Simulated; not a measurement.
The electronic bands computed for linear Na chain.

Method: DFT PBE, plane waves, PAW; channels and complex bands of a perfect chain. Settings: cutoff 420 eV, 1×1×25 k-mesh, smearing width 0.05 eV, PAW set soft 2. The program's warnings: xc potential rough in thin density.

The electronic bands at the labelled points (eV, zero at the Fermi level):

| point | band 5 | band 6 | band 7 | band 8 |
| --- | --- | --- | --- | --- |
| Γ | -0.85 | 1.60 | 1.60 | 2.54 |
| halfway | 0.01 | 2.43 | 2.43 | 3.38 |
| Z | 2.16 | 3.01 | 4.89 | 4.89 |

The electronic bands as a text plot (rows in eV, shown from -0.9 to 3.0 only):

```
    2.9 |                 ****             ***
    2.8 |            *****               **
    2.6 |************                 ***
    2.4 |                           **
    2.3 |                        ***
    2.1 |                    ****                             ***
    2.0 |                ****                               **
    1.8 |           *****                                 **
    1.6 |***********                                    **
    1.5 |                                             **
    1.3 |                                            *
    1.2 |                                          **
    1.0 |                                         *
    0.8 |                                       **
    0.7 |                                    ***
    0.5 |                                  **
    0.4 |                                **
    0.2 |                             ***
    0.0 |                           **
   -0.1 |                        ***
   -0.3 |                     ***
   -0.5 |                 ****
   -0.6 |            *****
   -0.8 |************
         Γ                                                      Z
```

Q: What are the main numbers here, and why do they look so?

Of the bands kept, 1 crosses the Fermi level on this path. The cell holds 9 valence electrons, an odd number, so without spin polarisation at least one band is left partly filled and the system must be a metal.

Run time: 47 s on 4 threads of Arm Neoverse V1, shared host (SCF, transmission, bands and DOS, PBE, Na, 1 atom, k-mesh 1×1×25, cutoff 420 eV).

[Logs are printed without paths, hosts, clocks, repeated set-up lines and the standing remarks that a program may print on its own settings, such as how far it seeks lower states.]

[Hosts, paths, dates, database ids (printed as entryN), source tags and the programs' standing remarks are cut or masked in the printed files.]
